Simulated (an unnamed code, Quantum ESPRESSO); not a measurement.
# The work function of Ru(0001), 6 layers, level by level, part 2 of 6

How much energy does it take to lift an electron out of Ru(0001), 6 layers, and how far do the settings matter?

Quantum ESPRESSO 7.5; plane-wave DFT, PBE, GBRV ultrasoft pseudopotentials; cross-check by the unnamed code with PAW datasets.

So far. Step 2 (Relaxing the ions): The relaxation lowers the energy by 7 meV an atom. On the free atoms the largest force ends at 0.025 eV/Å.

### 3. Ground state

One self-consistent run gives the Fermi level and the density from which pp.x builds the potential.

File scf.in:

```
&control
  prefix = 'scf'
  outdir = './out'
  pseudo_dir = './pseudo'
  calculation = 'scf'
  tprnfor = .true.
/
&system
  ibrav = 0
  nat = 6
  ntyp = 1
  ecutwfc = 40
  ecutrho = 200
  occupations = 'smearing'
  smearing = 'mv'
  degauss = 0.02
/
&electrons
  conv_thr = 1e-07
  mixing_beta = 0.4
  electron_maxstep = 120
  mixing_mode = 'local-TF'
/
ATOMIC_SPECIES
  Ru  101.0700  ru_pbe_v1.2.uspp.F.UPF
CELL_PARAMETERS angstrom
  2.70000000000000 0.00000000000000 0.00000000000000
  1.35000000000000 2.33826859021798 0.00000000000000
  0.00000000000000 0.00000000000000 26.69200000000000
ATOMIC_POSITIONS crystal
  Ru  0.666666666700 0.666666666700 0.301541503000
  Ru  0.000000000000 0.000000000000 0.379135113000
  Ru  0.666666666700 0.666666666700 0.459943054100
  Ru  0.000000000000 0.000000000000 0.540056945900
  Ru  0.666666666700 0.666666666700 0.620864887000
  Ru  0.000000000000 0.000000000000 0.698458497000
K_POINTS automatic
  12 12 1 0 0 0
```

Command:

```console
OMP_NUM_THREADS=1 mpirun -n 4 pw.x -nk 4 -in scf.in > scf.out
```

What it wrote:

```text
[banner, memory and clock lines left out]
Program PWSCF v.7.5 starts
[citation notice left out]

[...]
Message from routine setup:
[...]
bravais-lattice index     =            0
     lattice parameter (alat)  =       5.1023  a.u.
     unit-cell volume          =    1137.1975 (a.u.)^3
     number of atoms/cell      =            6
     number of atomic types    =            1
     number of electrons       =        96.00
     number of Kohn-Sham states=           58
     kinetic-energy cutoff     =      40.0000  Ry
     charge density cutoff     =     200.0000  Ry
     scf convergence threshold =      1.0E-07
     mixing beta               =       0.4000
     number of iterations used =            8  local-TF  mixing
     Exchange-correlation= SLA  PW   PBE  PBE
                           (   1   4   3   4   0   0   0)

[...]
PseudoPot. # 1 for Ru read from file:
     ./pseudo/ru_pbe_v1.2.uspp.F.UPF
     Pseudo is Ultrasoft + core correction, Zval = 16.0
     Generated by new atomic code, or converted to UPF format
     Using radial grid of  967 points,  6 beta functions with:
                l(1) =   0
                l(2) =   0
                l(3) =   1
                l(4) =   1
                l(5) =   2
                l(6) =   2
     Q(r) pseudized with  8 coefficients,  rinner =    1.300   1.300   1.300
                                                       1.300   1.300

     atomic species   valence    mass     pseudopotential
     Ru               16.00   101.07000     Ru( 1.00)

     12 Sym. Ops., with inversion, found ( 6 have fractional translation)

[...]
number of k points=    19  Marzari-Vanderbilt smearing, width (Ry)=  0.0200
[...]
Dense  grid:    54491 G-vectors     FFT dimensions: (  24,  24, 240)

     Smooth grid:    38849 G-vectors     FFT dimensions: (  24,  24, 216)

     Initial potential from superposition of free atoms

     starting charge      89.9999, renormalised to      96.0000

     negative rho (up, down):  4.850E-01 0.000E+00
     Starting wfcs are   78 randomized atomic wfcs

     Self-consistent Calculation

     iteration #  1     ecut=    40.00 Ry     beta= 0.40
     Davidson diagonalization with overlap
     ethr =  1.00E-02,  avg # of iterations =  3.1

     negative rho (up, down):  4.685E-01 0.000E+00

     total energy              =   -1166.15171722 Ry
     estimated scf accuracy    <      10.87093071 Ry

     iteration #  2     ecut=    40.00 Ry     beta= 0.40
[...]
negative rho (up, down):  4.682E-01 0.000E+00

[...]
total energy              =   -1164.76677769 Ry
     estimated scf accuracy    <       3.53975191 Ry

     iteration #  3     ecut=    40.00 Ry     beta= 0.40
[...]
negative rho (up, down):  4.790E-01 0.000E+00

[...]
total energy              =   -1165.39692107 Ry
     estimated scf accuracy    <       0.01964518 Ry

     iteration #  4     ecut=    40.00 Ry     beta= 0.40
[...]
negative rho (up, down):  4.891E-01 0.000E+00

[...]
total energy              =   -1165.40300079 Ry
     estimated scf accuracy    <       0.00798160 Ry

     iteration #  5     ecut=    40.00 Ry     beta= 0.40
[...]
negative rho (up, down):  4.941E-01 0.000E+00

[...]
total energy              =   -1165.40300009 Ry
     estimated scf accuracy    <       0.00357584 Ry

     iteration #  6     ecut=    40.00 Ry     beta= 0.40
[...]
negative rho (up, down):  4.921E-01 0.000E+00

[...]
total energy              =   -1165.40236876 Ry
     estimated scf accuracy    <       0.00237011 Ry

[...]
iteration # 10     ecut=    40.00 Ry     beta= 0.40
[...]
negative rho (up, down):  4.729E-01 0.000E+00

[...]
total energy              =   -1165.40154802 Ry
     estimated scf accuracy    <       0.00045930 Ry

     iteration # 11     ecut=    40.00 Ry     beta= 0.40
[...]
negative rho (up, down):  4.713E-01 0.000E+00

[...]
total energy              =   -1165.40156536 Ry
     estimated scf accuracy    <       0.00002532 Ry

     iteration # 12     ecut=    40.00 Ry     beta= 0.40
[...]
negative rho (up, down):  4.715E-01 0.000E+00

[...]
total energy              =   -1165.40156778 Ry
     estimated scf accuracy    <       0.00001094 Ry

     iteration # 13     ecut=    40.00 Ry     beta= 0.40
[...]
negative rho (up, down):  4.714E-01 0.000E+00

[...]
End of self-consistent calculation

          k = 0.0000 0.0000 0.0000 (  4829 PWs)   bands (ev):

   -64.3437 -64.3390 -64.1576 -64.0583 -63.8381 -63.8380 -34.7213 -34.6005
   -34.2415 -33.8906 -33.8906 -33.8875 -33.8875 -33.8528 -33.7140 -33.7140
   -33.6594 -33.6310 -33.6310 -33.5870 -33.3951 -33.3951 -33.3950 -33.3950
     1.1468   1.8150   2.6670   2.7534   3.0613   3.2125   6.0323   6.0323
     6.1445   6.1445   6.1895   6.1895   6.2125   6.2167   6.5164   6.5164
     6.5201   6.8362   6.8362   6.8978   6.9313   6.9313   7.8726   7.8726
     8.1173   8.4620   8.4620   9.1958   9.1958   9.5288   9.8367   9.8367
    10.1022  10.1022

          k = 0.0000 0.0962 0.0000 (  4815 PWs)   bands (ev):

   -64.3352 -64.3308 -64.1496 -64.0530 -63.8314 -63.8314 -34.7007 -34.5877
   -34.2474 -33.9728 -33.9328 -33.9047 -33.9011 -33.8452 -33.7378 -33.7276
   -33.7054 -33.6400 -33.6334 -33.5985 -33.4423 -33.4405 -33.4064 -33.4064
     1.3981   2.0550   2.9021   2.9544   3.2812   3.4582   5.7522   5.8330
     5.8663   5.9691   6.2061   6.2301   6.3096   6.3738   6.3848   6.4761
     6.6677   6.7470   6.8836   6.9891   7.0055   7.1000   7.6665   7.8036
     7.8842   8.3552   8.4044   8.7368   8.9108   9.1447   9.4204   9.8239
    10.1414  10.2129

[...]
the Fermi energy is     8.9659 ev

!    total energy              =   -1165.40156841 Ry
     estimated scf accuracy    <       0.00000010 Ry
     smearing contrib. (-TS)   =      -0.00039761 Ry
     internal energy E=F+TS    =   -1165.40117080 Ry

     The total energy is F=E-TS. E is the sum of the following terms:
     one-electron contribution =  -12140.21332546 Ry
     hartree contribution      =    6089.52796455 Ry
     xc contribution           =    -155.52880907 Ry
     ewald contribution        =    5040.81299918 Ry

     convergence has been achieved in  13 iterations

     negative rho (up, down):  4.714E-01 0.000E+00

     Forces acting on atoms (cartesian axes, Ry/au):

     atom    1 type  1   force =     0.00000000    0.00000000   -0.00028957
     atom    2 type  1   force =     0.00000000    0.00000000    0.00096930
     atom    3 type  1   force =     0.00000000    0.00000000   -0.01625598
     atom    4 type  1   force =     0.00000000    0.00000000    0.01625598
     atom    5 type  1   force =     0.00000000    0.00000000   -0.00096930
     atom    6 type  1   force =     0.00000000    0.00000000    0.00028957

     Total force =     0.023034     Total SCF correction =     0.002340
     SCF correction compared to forces is large: reduce conv_thr to get better values

[...]
```

The run needed 13 iterations to bring the estimated error under 1e-07 Ry; the largest force on any atom, held or free, is 0.42 eV/Å.

### 4. Electrostatic potential

plot_num = 11 writes the bare and Hartree potential. It leaves out exchange and correlation, which fade slowly, so it flattens close to the surface.

File pot.in:

```
&inputpp
  prefix = 'scf'
  outdir = './out'
  filplot = 'pot.dat'
  plot_num = 11
/
```

Command:

```console
OMP_NUM_THREADS=1 mpirun -n 4 pp.x -in pot.in > pot.out
```

What it wrote:

```text
[banner, memory and clock lines left out]
Program POST-PROC v.7.5 starts

          URL

     ./out/scf.save/

     IMPORTANT: XC functional enforced from input :
     Exchange-correlation= PBE
                           (   1   4   3   4   0   0   0)
     Any further DFT definition will be discarded
     Please, verify this is what you really want

     negative rho (up, down):  4.714E-01 0.000E+00

     Calling punch_plot, plot_num =  11
     Writing data to file  pot.dat
     Message from routine chdens:
     namelist plot not found or invalid, exiting
```

Numbers from this step:

- work function of the upper face: 5.023 eV
- slope of the potential above: 3.10e-4 eV/Å
- upper vacuum line continued to the top atoms, over the Fermi level: 5.021 eV
- work function of the lower face: 5.023 eV
- slope of the potential below: -2.02e-4 eV/Å
- lower vacuum line continued to the bottom atoms, over the Fermi level: 5.022 eV

The potential energy, planar mean oscillates, so the rows of the table below give means over windows of 2.11 Å about each position, cut where the curve ends. Its maxima inside the range that stand out by 2 % of the span (Å: eV): 9.1: -2.67, 11.2: -1.89, 13.3: -2.00, 15.5: -1.89, 17.6: -2.67. Its minima: 8.0: -48.5, 10.1: -49.3, 12.2: -48.8, 14.5: -48.8, 16.6: -49.3, 18.7: -48.5.

Electrostatic potential energy of an electron; zero at the Fermi level. Potential energy, planar mean against z; means over each step:

```
z (Å)  potential energy, planar mean (eV)
 1.05                                5.02
 3.17                                5.02
 5.28                                4.86
 7.39                               -16.3
 9.50                               -21.1
11.61                               -20.0
13.72                               -20.1
15.83                               -19.9
17.94                               -21.0
20.05                              -0.638
22.16                                5.00
24.27                                5.02
26.38                                5.02
```

Electrostatic potential energy in the ca plane at fractional y = 0.000, with atoms of Ru within 0.2 Å of it. With pseudopotentials it is smooth inside the atoms' cores, unlike the true potential.

Values in eV, 5 rows by 16 columns, each cell a mean:
```
  -1   -5 -118  -44   -2   -2  -82  -83   -2   -2  -53 -110   -2    5    5    5
 -12   -5  -16   -6  -11   -7  -11  -11   -7  -11   -8  -14    2    5    5    5
 -19   -7   -3   -1  -16  -11   -2   -2  -10  -17   -2   -2    3    5    5    5
  -7   -5  -44  -16   -6   -5  -30  -30   -4   -7  -19  -40    1    5    5    5
   0   -6 -151  -63    0   -1 -109 -109   -1   -1  -73 -143   -3    5    5    5
```
Columns run along c (16.0 Å, from fractional 0.29 to 0.89 of the cell; values clipped at the 3rd and 97th percentile), rows up along a (2.7 Å). Atoms in or near the plane, at fractional coordinates: Ru at (0.38, 0.00), Ru at (0.54, 0.00), Ru at (0.70, 0.00).

The vacuum is flat to 0.3 meV/Å, so its level is well defined. Inside the slab the curve depends on the local part of the pseudopotentials; only the vacuum level has a meaning of its own.

### 5. Macroscopic average

average.x takes the planar mean and smooths it over a window of one repeat.

File avg.in:

```
1
pot.dat
1.0
499
3
4.0409903449
```

Command:

```console
OMP_NUM_THREADS=1 average.x < avg.in > avg.out
```

What it wrote:

```text
[banner, memory and clock lines left out]
Program AVERAGE v.7.5 starts

          URL

     Reading header from file  pot.dat
     Reading data from file  pot.dat
     Output written to file avg.dat

[...]
```

This step gave:

| Property | Result |
| --- | --- |
| average.x's running mean inside the slab, on the run's own zero | -11.20 eV |
| mean potential by an exact Fourier window inside the slab, on the run's own zero | -11.20 eV |

The potential energy (planar mean) oscillates, so the rows of the table below give means over windows of 2.14 Å about each position, cut where the curve ends. Its maxima inside the range that stand out by 2 % of the span (Å: eV): 9.1: -2.62, 11.2: -1.89, 13.4: -2.02, 15.5: -1.87, 17.7: -2.66. Its minima: 8.0: -48.7, 10.2: -48.9, 12.3: -49.0, 14.4: -49.0, 16.6: -49.3, 18.7: -48.7.

Electrostatic potential energy of an electron; zero at the Fermi level; window 2.1384 Å. The potential energy by z; means over each step:

| z (Å) | planar mean (eV) | running mean (eV) |
| --- | --- | --- |
| 1.07 | 5.02 | 5.02 |
| 3.21 | 5.02 | 5.02 |
| 5.35 | 4.83 | 4.51 |
| 7.49 | -17.5 | -13.7 |
| 9.63 | -20.8 | -20.9 |
| 11.77 | -20.1 | -20.1 |
| 13.91 | -20.2 | -20.2 |
| 16.05 | -20.2 | -20.2 |
| 18.19 | -20.5 | -20.4 |
| 20.33 | 2.43 | -1.05 |
| 22.47 | 5.01 | 4.99 |
| 24.61 | 5.02 | 5.02 |

Where the running mean is not flat inside, average.x's window, rounded to the grid, doesn't match the spacings there.

### 6. Density by pp.x

plot_num = 0 writes the valence density.

File rho.in:

```
&inputpp
  prefix = 'scf'
  outdir = './out'
  filplot = 'rho.dat'
  plot_num = 0
/
```

Command:

```console
OMP_NUM_THREADS=1 mpirun -n 4 pp.x -in rho.in > rho.out
```

What it wrote:

```text
[banner, memory and clock lines left out]
Program POST-PROC v.7.5 starts

          URL

     ./out/scf.save/

     IMPORTANT: XC functional enforced from input :
     Exchange-correlation= PBE
                           (   1   4   3   4   0   0   0)
     Any further DFT definition will be discarded
     Please, verify this is what you really want

     negative rho (up, down):  4.714E-01 0.000E+00

     Calling punch_plot, plot_num =   0
     Writing data to file  rho.dat
     Message from routine chdens:
     namelist plot not found or invalid, exiting
```

This step gave:

| Item | Value |
| --- | --- |
| electrons by integration | 96.00 e |

The valence density, planar mean oscillates, so the rows of the table below give means over windows of 1 Å about each position, cut where the curve ends. Its maxima inside the range that stand out by 2 % of the span (Å: e/Å³): 7.9: 2.02, 8.2: 2.03, 9.9: 2.02, 10.3: 2.02, 12.1: 2.02, 12.5: 2.03, 14.2: 2.03, 14.6: 2.02, 16.3: 2.02, 16.8: 2.02, 18.5: 2.03, 18.8: 2.02. Its minima: 8.0: 1.96, 9.1: 0.413, 10.1: 1.97, 11.2: 0.364, 12.2: 1.97, 13.3: 0.370, 14.5: 1.97, 15.5: 0.364, 16.6: 1.97, 17.6: 0.413, 18.7: 1.96.

Mean over planes. Table of valence density, planar mean by z; means over each step:

| z (Å) | valence density, planar mean (e/Å³) |
| --- | --- |
| 4 | 1.1e-4 |
| 5 | 0.00136 |
| 6 | 0.0167 |
| 7 | 0.287 |
| 8 | 1.81 |
| 9 | 0.652 |
| 10 | 1.77 |
| 11 | 0.660 |
| 12 | 1.58 |
| 13 | 0.883 |
| 14 | 1.38 |
| 15 | 1.10 |
| 16 | 1.12 |
| 17 | 1.36 |
| 18 | 1.03 |
| 19 | 1.44 |
| 20 | 0.104 |
| 21 | 0.00768 |
| 22 | 6.2e-4 |
| 23 | 5.0e-5 |

Valence density in the ca plane at fractional y = 0.000, with atoms of Ru within 0.2 Å of it. It is the smooth field of the valence electrons, not physical close to the nuclei.

Ten even steps from '0' (-0.9 e/Å³) to '9' (7.5 e/Å³), each cell a mean:
```
11111398941111111598821111112889411111111111
11111247521111111256411111112465211111111111
12211112111122211122111122111122111111111111
23211111111123211111111123211111111111111111
12211111111122211111111122211111111111111111
11111134311111111234211111111243211111111111
11111289831111111499721111112799411111111111
11111390841111111670931111113917611111111111
```
Columns run along c (16.0 Å, from fractional 0.29 to 0.89 of the cell), rows up along a (2.7 Å). Atoms in or near the plane, at fractional coordinates: Ru at (0.38, 0.00), Ru at (0.54, 0.00), Ru at (0.70, 0.00).

The density integrates to 96.000 electrons, as the 96 of the input ask.

(Part 2 of 6 ends here.)

[Logs are printed without paths, hosts, clocks, repeated set-up lines and the standing remarks that a program may print on its own settings, such as how far it seeks lower states.]

[Hosts, paths, dates, database ids (printed as entryN), source tags and the programs' standing remarks are cut or masked in the printed files.]

[Maps of the electrostatic potential energy from the unnamed code leave out the sawtooth potential of an applied field or a dipole correction, so their vacuum need not be flat; planar profiles and work functions include it.]
